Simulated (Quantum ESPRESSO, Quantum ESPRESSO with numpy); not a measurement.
# Carriers in Ba2SeO (invented, CuAu-ordered zincblende type), part 7 of 8

How do electrons and holes move in Ba2SeO (invented, CuAu-ordered zincblende type)? Find the band edges, their curvature and the transport coefficients against doping.

Quantum ESPRESSO 7.5; DFT PBE, scalar-relativistic, plane waves, GBRV ultrasoft pseudopotentials.

So far. Step 4 (Ground state): At this level the gap is 1.83 eV on the k-mesh of the self-consistent run, which can miss the band edges. Step 6 (Bands along a path): The path shows a direct gap of 1.83 eV (valence top at Γ, conduction bottom at Γ). The relaxed cell has a = 4.685, c = 6.542 Å (conventional setting).

## (9) Curvature at the band edges

The curvature is taken from levels at small steps around each extremum, in 13 directions and at two step lengths.

bands.in reads:

```
&CONTROL
  verbosity = 'high'
  calculation = 'bands'
  prefix      = 'x'
  outdir      = './tmp'
  pseudo_dir  = './pseudo'
/
&SYSTEM
  nbnd = 26
  ibrav       = 0
  nat         = 4
  ntyp        = 3
  ecutwfc     = 45.0
  ecutrho     = 270.0
  occupations = 'fixed'
/
&ELECTRONS
  diago_full_acc = .true.
  diago_thr_init = 1.0d-9
  conv_thr         = 1.0d-12
  mixing_beta      = 0.7
  electron_maxstep = 100
/
ATOMIC_SPECIES
 O      15.9990  O.upf
 Se     78.9710  Se.upf
 Ba    137.3270  Ba.upf
CELL_PARAMETERS angstrom
     4.685353978    0.000000000    0.000000000
     0.000000000    4.685353978    0.000000000
     0.000000000    0.000000000    6.542255405
ATOMIC_POSITIONS crystal
 O      0.000000000   0.000000000   0.000000000
 Se     0.500000000   0.500000000   0.500000000
 Ba     0.000000000   0.500000000   0.188431435
 Ba     0.500000000   0.000000000   0.811568565
K_POINTS crystal
 159
   0.000000000  0.000000000  0.000000000 1
   0.005965578  0.000000000  0.000000000 1
   0.000000000  0.005965578  0.000000000 1
   0.000000000  0.000000000  0.008329858 1
   0.004218301  0.004218301  0.000000000 1
   0.004218301 -0.004218301  0.000000000 1
   0.004218301  0.000000000  0.005890099 1
   0.004218301  0.000000000 -0.005890099 1
      [... 151 more points cut here ...]
```

Command:

```console
OMP_NUM_THREADS=1 mpirun -n 4 pw.x -nk 4 -in bands.in > bands.out
```

Output:

```text
[banner, memory and clock lines left out]
Program PWSCF v.7.5

     Atomic positions and unit cell read from directory:
     ./tmp/x.save/

     Message from routine setup:
     using ibrav=0 with symmetry is DISCOURAGED, use correct ibrav instead

     G-vector sticks info

     bravais-lattice index     =            0
     lattice parameter (alat)  =       8.8540  a.u.
     unit-cell volume          =     969.1900 (a.u.)^3
     number of atoms/cell      =            4
     number of atomic types    =            3
     number of electrons       =        32.00
     number of Kohn-Sham states=           26
     kinetic-energy cutoff     =      45.0000  Ry
     charge density cutoff     =     270.0000  Ry
     Exchange-correlation= SLA  PW   PBE  PBE
                           (   1   4   3   4   0   0   0)

     celldm(1)=   8.854036  celldm(2)=   0.000000  celldm(3)=   0.000000
     celldm(4)=   0.000000  celldm(5)=   0.000000  celldm(6)=   0.000000

     crystal axes: (cart. coord. in units of alat)
               a(1) = (   1.000000   0.000000   0.000000 )
               a(2) = (   0.000000   1.000000   0.000000 )
               a(3) = (   0.000000   0.000000   1.396320 )

     reciprocal axes: (cart. coord. in units 2 pi/alat)
               b(1) = (  1.000000  0.000000  0.000000 )
               b(2) = (  0.000000  1.000000  0.000000 )
               b(3) = (  0.000000  0.000000  0.716168 )

     PseudoPot. # 1 for O  read from file:
     ./pseudo/O.upf
     Pseudo is Ultrasoft + core correction, Zval =  6.0
     Using radial grid of  737 points,  5 beta functions with:
                l(1) =   0
                l(2) =   0
                l(3) =   1
                l(4) =   1
                l(5) =   2
     Q(r) pseudized with  8 coefficients,  rinner =    0.900   0.900   0.900
                                                       0.900   0.900

     PseudoPot. # 2 for Se read from file:
     ./pseudo/Se.upf
     Pseudo is Ultrasoft + core correction, Zval =  6.0
     Using radial grid of  877 points,  6 beta functions with:
                l(1) =   0
                l(2) =   0
                l(3) =   1
                l(4) =   1
                l(5) =   2
                l(6) =   2
     Q(r) pseudized with  8 coefficients,  rinner =    1.300   1.300   1.300
                                                       1.300   1.300

     PseudoPot. # 3 for Ba read from file:
     ./pseudo/Ba.upf
     Pseudo is Ultrasoft + core correction, Zval = 10.0
     Using radial grid of  907 points,  7 beta functions with:
                l(1) =   0
                l(2) =   0
                l(3) =   1
                l(4) =   1
                l(5) =   2
                l(6) =   2
                l(7) =   3
     Q(r) pseudized with  6 coefficients,  rinner =    1.700   1.700   1.700
                                                       1.700   1.700   1.700
                                                       1.700

     atomic species   valence    mass     pseudopotential
     O                 6.00    15.99900     O ( 1.00)
     Se                6.00    78.97100     Se( 1.00)
     Ba               10.00   137.32700     Ba( 1.00)

      8 Sym. Ops. (no inversion) found

   Cartesian axes

     site n.     atom                  positions (alat units)
         1        O      tau(   1) = (   0.0000000   0.0000000   0.0000000  )
         2        Se     tau(   2) = (   0.5000000   0.5000000   0.6981602  )
         3        Ba     tau(   3) = (   0.0000000   0.5000000   0.2631107  )
         4        Ba     tau(   4) = (   0.5000000   0.0000000   1.1332098  )

   Crystallographic axes

     site n.     atom                  positions (cryst. coord.)
         1        O      tau(   1) = (  0.0000000  0.0000000  0.0000000  )
         2        Se     tau(   2) = (  0.5000000  0.5000000  0.5000000  )
         3        Ba     tau(   3) = (  0.0000000  0.5000000  0.1884314  )
         4        Ba     tau(   4) = (  0.5000000  0.0000000  0.8115686  )

     number of k points=   159
                       cart. coord. in units 2pi/alat
        k(    1) = (   0.0000000   0.0000000   0.0000000), wk =   0.0125786
        k(    2) = (   0.0059656   0.0000000   0.0000000), wk =   0.0125786
        k(    3) = (   0.0000000   0.0059656   0.0000000), wk =   0.0125786
        k(    4) = (   0.0000000   0.0000000   0.0059656), wk =   0.0125786
        k(    5) = (   0.0042183   0.0042183   0.0000000), wk =   0.0125786
        k(    6) = (   0.0042183  -0.0042183   0.0000000), wk =   0.0125786
        [...]

                       cryst. coord.
        k(    1) = (   0.0000000   0.0000000   0.0000000), wk =   0.0125786
        k(    2) = (   0.0059656   0.0000000   0.0000000), wk =   0.0125786
        k(    3) = (   0.0000000   0.0059656   0.0000000), wk =   0.0125786
        k(    4) = (   0.0000000   0.0000000   0.0083299), wk =   0.0125786
        k(    5) = (   0.0042183   0.0042183   0.0000000), wk =   0.0125786
        k(    6) = (   0.0042183  -0.0042183   0.0000000), wk =   0.0125786
        [...]

     Dense  grid:    72509 G-vectors     FFT dimensions: (  48,  48,  72)

     Smooth grid:    39545 G-vectors     FFT dimensions: (  40,  40,  54)

     Dynamical RAM for                 wfc:       1.96 MB

     Dynamical RAM for     wfc (w. buffer):       1.96 MB

     Dynamical RAM for           str. fact:       3.32 MB

     Dynamical RAM for           local pot:       0.00 MB

     Dynamical RAM for          nlocal pot:       6.11 MB

     Dynamical RAM for                qrad:       7.39 MB

     Dynamical RAM for          rho,v,vnew:       7.12 MB

     Dynamical RAM for           G-vectors:       4.45 MB

     Dynamical RAM for          h,s,v(r/c):       0.12 MB

     Dynamical RAM for          <psi|beta>:       0.03 MB

     Dynamical RAM for                 psi:       3.92 MB

     Dynamical RAM for                hpsi:       3.92 MB

     Dynamical RAM for                spsi:       3.92 MB

     Dynamical RAM for      wfcinit/wfcrot:       3.94 MB

     Dynamical RAM for           addusdens:      98.74 MB

     The potential is recalculated from file :
     ./tmp/x.save/charge-density

     negative rho (up, down):  1.703E-01 0.000E+00
     Starting wfcs are   34 randomized atomic wfcs

     Band Structure Calculation
     Davidson diagonalization with overlap

     Computing kpt #:     1  of    40 on this pool

     Computing kpt #:     2  of    40 on this pool

     Computing kpt #:     3  of    40 on this pool

     Computing kpt #:     4  of    40 on this pool

     Computing kpt #:     5  of    40 on this pool

     Computing kpt #:     6  of    40 on this pool

     Computing kpt #:     7  of    40 on this pool

     Computing kpt #:     8  of    40 on this pool

     Computing kpt #:     9  of    40 on this pool

     Computing kpt #:    10  of    40 on this pool

     Computing kpt #:    11  of    40 on this pool

     Computing kpt #:    12  of    40 on this pool

     Computing kpt #:    13  of    40 on this pool

     Computing kpt #:    14  of    40 on this pool

     Computing kpt #:    15  of    40 on this pool

     Computing kpt #:    16  of    40 on this pool

[...]
Computing kpt #:    33  of    40 on this pool

     Computing kpt #:    34  of    40 on this pool

     Computing kpt #:    35  of    40 on this pool

     Computing kpt #:    36  of    40 on this pool

     Computing kpt #:    37  of    40 on this pool

     Computing kpt #:    38  of    40 on this pool

     Computing kpt #:    39  of    40 on this pool

     Computing kpt #:    40  of    40 on this pool

     ethr =  1.00E-09,  avg # of iterations = 60.8

     End of band structure calculation

          k = 0.0000 0.0000 0.0000 (  4911 PWs)   bands (ev):

   -21.5909 -21.4895 -10.5320  -7.2593  -6.9924  -6.9924  -6.6958  -6.5733
    -6.5733  -5.2940   3.2326   3.5806   3.6497   3.6497   4.5209   4.5209
     6.3527   7.7763   8.6665   9.6271  10.1822  10.1822  10.8058  11.4114
    11.4906  12.0159

          k = 0.0060 0.0000 0.0000 (  4911 PWs)   bands (ev):

   -21.5909 -21.4895 -10.5321  -7.2594  -6.9926  -6.9924  -6.6958  -6.5733
    -6.5731  -5.2939   3.2326   3.5806   3.6497   3.6497   4.5206   4.5208
     6.3532   7.7766   8.6664   9.6256  10.1827  10.1833  10.8057  11.4117
    11.4908  12.0152

          k = 0.0000 0.0060 0.0000 (  4911 PWs)   bands (ev):

   -21.5909 -21.4895 -10.5321  -7.2594  -6.9926  -6.9924  -6.6958  -6.5733
    -6.5731  -5.2939   3.2326   3.5806   3.6497   3.6497   4.5206   4.5208
     6.3532   7.7766   8.6664   9.6256  10.1827  10.1833  10.8057  11.4117
    11.4908  12.0156

          k = 0.0000 0.0000 0.0060 (  4911 PWs)   bands (ev):

   -21.5909 -21.4895 -10.5320  -7.2594  -6.9924  -6.9924  -6.6958  -6.5733
    -6.5733  -5.2939   3.2326   3.5803   3.6497   3.6497   4.5207   4.5207
     6.3535   7.7764   8.6669   9.6272  10.1825  10.1825  10.8038  11.4125
    11.4901  12.0161

     [... levels at further points cut ...]
          k = 0.4558-0.5344-0.0344 (  4934 PWs)   bands (ev):

   -21.5148 -21.5133 -10.9376  -7.7755  -6.9462  -6.8856  -6.8693  -6.5704
    -5.8690  -5.2223   3.1761   3.1915   4.0807   4.1959   4.2147   4.4481
     7.6364   8.1568   8.8309   8.8661  10.7151  10.8290  10.9954  11.7690
    11.7747  12.2538

     XML data file, pseudopotentials, collected wavefunctions
```

The job ended after 94 s (4 MPI ranks of Arm Neoverse V1, shared host; peak memory 0.17 GiB).

This step gave:

```
gap                             : 1.832 eV
least direct gap at the extrema : 1.832 eV
```

Principal masses from central differences at 0.008 and 0.03 1/Å; none where several bands meet, where no mass tensor could be fitted or where the gap at the point is too small for a parabola; 0.04 and 0.08 1/Å away from Γ, extrapolated to zero step, since the plane-wave count jumps with k; further search points (duplicates, points on the flank of a listed extremum, points without a mass tensor) are left out. Band extrema:

| band | point | k1 | k2 | k3 | valleys in the zone | degeneracy | E - E_VBM (eV) | direct gap there (eV) | m1 (m_e) | m2 (m_e) | m3 (m_e) | DOS mass of one valley (m_e) | conductivity mass (m_e) | non-parabolicity (1/eV) |
| --- | --- | --- | --- | --- | --- | --- | --- | --- | --- | --- | --- | --- | --- | --- |
| conduction | Γ | 0 | 0 | 0 | 1 | 1 | 1.832 | 1.832 | 0.319 | 0.476 | 0.476 | 0.416 | 0.409 | - |
| valence | Γ | 0 | 0 | 0 | 1 | 2 | 0 | 1.832 | - | - | - | - | - | - |

Cartesian directions of the cell. Directional masses, by row:

| band | point | branch from the edge | offset from the edge (eV) | m along 100 (m_e) | m along 010 (m_e) | m along 001 (m_e) | m along 110 (m_e) | m along 101 (m_e) | m along 011 (m_e) | m along 111 (m_e) |
| --- | --- | --- | --- | --- | --- | --- | --- | --- | --- | --- |
| conduction | Γ | 1 | 0 | 0.476 | 0.476 | 0.319 | 0.476 | 0.382 | 0.382 | 0.409 |
| valence | Γ | 1 | 0 | 3.35 | 3.35 | 1.63 | 1.69 | 2.19 | 2.19 | 1.68 |
| valence | Γ | 2 | 0 | 0.916 | 0.916 | 1.63 | 1.25 | 1.17 | 1.17 | 1.35 |

Band alignment, in eV, zero at the valence-band maximum:

|  | energy (eV) |
| --- | --- |
| conduction Γ | 1.83 |
| valence Γ | 0.00 |
| valence Γ | 0.00 |
| valence general | -0.07 |

The refined gap is 1.832 eV, within a few meV of the value on the ground-state mesh. Spin–orbit coupling is left out, and with these heavy atoms it can move the edges and change the masses.

## (10) Transport from the interpolated bands

Boltzmann transport with one relaxation time: doping only moves the chemical potential, and τ drops out of the Seebeck and Hall coefficients.

This step: DFT PBE, scalar-relativistic, plane waves, GBRV ultrasoft pseudopotentials (Quantum ESPRESSO with numpy post-processing).

Numbers from this step:

* hole density-of-states mass at 300 K: 3.68 m_e, all valleys
* electron density-of-states mass at 300 K: 0.43 m_e, all valleys; rough where light
* gap used: 1.832 eV

[end of part 7 of 8]

[Launcher and loader lines and one remark on files are left out of these logs.]

[Logs are printed without paths, hosts, clocks, repeated set-up lines and the standing remarks that a program may print on its own settings, such as how far it seeks lower states.]

[Hosts, paths, dates, database ids (printed as entryN), source tags and the programs' standing remarks are cut or masked in the printed files.]
